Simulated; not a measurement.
Records of electronic-structure calculations.

### 1T-MnBrI bilayer (AA) in a perpendicular field

The cell holds 6 atoms: 2 I, 2 Mn and 2 Br. Its edges and angles: a = 3.959 Å, b = 3.959 Å, c = 27.634 Å, α = 90.0°, β = 90.0°, γ = 120.0°. Regions: layer 1: 1T-MnBrI, 3 atoms (1 I, 1 Mn and 1 Br); layer 2: 1T-MnBrI, 3 atoms (1 I, 1 Mn and 1 Br). Vacuum lies along c.

```xyz
6
Lattice="3.9592 0.0000 0.0000 -1.9796 3.4288 0.0000 0.0000 0.0000 27.6342" Properties=species:S:1:pos:R:3
I     1.9796    1.1429    9.0000
Mn    0.0000    0.0000   10.7273
Br    0.0000    2.2858   12.1692
I     1.9796    1.1429   15.4607
Mn    0.0000    0.0000   17.1835
Br    0.0000    2.2858   18.6342
```

```yaml
method: plane-wave DFT, PBE-D3(BJ), built-in PAW (and 2 further levels or steps)
program: unnamed code
settings_of_one_run: cutoff 420 eV, 18×18×1 k-mesh, smearing width 0.05 eV, collinear spin, 2 layers, stack 1T-MnBrI bilayer (AA), PAW set soft 2, starting moments 0.12 4.38 0.1 -0.12 -4.39 -0.1 μB
cost: 11 runs, 12 min in all on 4 threads of Intel Xeon Platinum 8559C (Emerald Rapids), shared host (the runs of this entry)
notes: The run is spin-polarised, with a total moment of 0.00 μB a cell (absolute 9.97). The program’s warnings: xc potential rough in thin density. Semilocal functionals give gaps that are too small, and excitons are not included. Spin-orbit coupling is left out, which matters for the bands of elements this heavy.
gap_without_field: 0.893 eV
ionisation_energy_upper_face: 5.53 eV
electron_affinity_upper_face: 4.64 eV
step_between_the_vacuum_levels: 0.403 eV
equivalent_conductor_thickness_atoms_held: 10.0 Å
equivalent_conductor_thickness_atoms_relaxed: 10.4 Å
```

The induced dipole equals that of a perfect conductor 10.01 Å thick, while the outer atoms lie 9.63 Å apart; an out-of-plane ε follows only once a thickness t is chosen, by 1 − 1/ε = 10.01 Å / t. The two faces differ: the vacuum level above lies 0.40 eV higher than the one below.

[Logs are printed without paths, hosts, clocks, repeated set-up lines and the standing remarks that a program may print on its own settings, such as how far it seeks lower states.]

[Hosts, paths, dates, database ids (printed as entryN), source tags and the programs' standing remarks are cut or masked in the printed files.]

[Maps of the electrostatic potential energy from the program leave out the sawtooth potential of an applied field or a dipole correction, so their vacuum need not be flat; planar profiles and work functions include it.]
